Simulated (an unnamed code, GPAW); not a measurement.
## Cu chain with one B atom in line: current against bias, fitted and tested on a withheld row

System: Cu chain with one B atom in line, 12 Cu and 1 B in the cell. Cell as run: a = 9.000, b = 9.000, c = 29.125 Å, angles 90.0, 90.0, 90.0°, 13 atoms.

Method: unnamed-code plane waves; relaxation of the junction with the lead ends held; PAW set soft_1; GPAW LCAO, PAW setups; Landauer transmission from Green's functions with principal layers (ASE), zero bias (GPAW 26.7.0). Settings shared by all rows: DZP basis, PBE, grid spacing 0.2 Å, smearing width 0.1 eV, energies (-2, 2, 0.025) eV, broadening 0.0001 eV, 1×1×3 SCF mesh, 16 k-points along the leads, period 6.9 Å, temperature 300 K. The run had no spin polarisation, so a magnetic state, which chains and small molecules with open shells often have, wasn't tested. The currents use the zero-bias T(E) throughout, which holds only while the bias is small against the distance to the nearest feature.

Current through one cell, from the zero-bias transmission. not self-consistent under bias; the bias window is split evenly.

Computed values, one withheld:

```
bias (V)  current (μA)
     0.1          3.62
     0.2          7.27
     0.5         18.77
       1         37.30
     1.5             ?
       2         76.32
```

Q: Choose a law, fit it, and give the withheld current (bias = 1.5 V).

**Law.** With a transmission fixed at zero bias and a window split evenly, the current is odd in the bias: the first term is the conductance and the next ones follow the change of the transmission across the window. In symbols, I = c1 V + c3 V³ + c5 V⁵, with current in μA.

**Fit.** Least squares on 5 rows gives c1 = 37.2802, c3 = -0.02239 and c5 = 0.060574.

```
bias (V)  computed     fit  computed − fit
     0.1      3.62   3.728          -0.108
     0.2      7.27   7.456          -0.186
     0.5     18.77  18.639           0.131
       1     37.30  37.318          -0.018
       2     76.32  76.320           0.000
```

In this fit the linear term is a conductance of 0.481 G₀ (G₀ = 77.48 μS).

**Prediction.** At bias = 1.5 V the law predicts 56.305 μA. The computed value is 53.18 μA, 3.125 below the prediction (5.5 % of it). The row lies between fitted rows, so this is an interpolation. The miss is 28 times the rms residual of the fit, 0.113.

So the prediction fails: the law follows the fitted rows but not this one.

Run time: 58 s on 1 thread of Intel Xeon 6975P-C (Granite Rapids), shared host (GPAW, transmission, PBE, LCAO, Cu12B, 13 atoms, k-mesh 1×1×3, basis dzp, transverse mesh 1×1).

[Logs are printed without paths, hosts, clocks, repeated set-up lines and the standing remarks that a program may print on its own settings, such as how far it seeks lower states.]

[Hosts, paths, dates, database ids (printed as entryN), source tags and the programs' standing remarks are cut or masked in the printed files.]
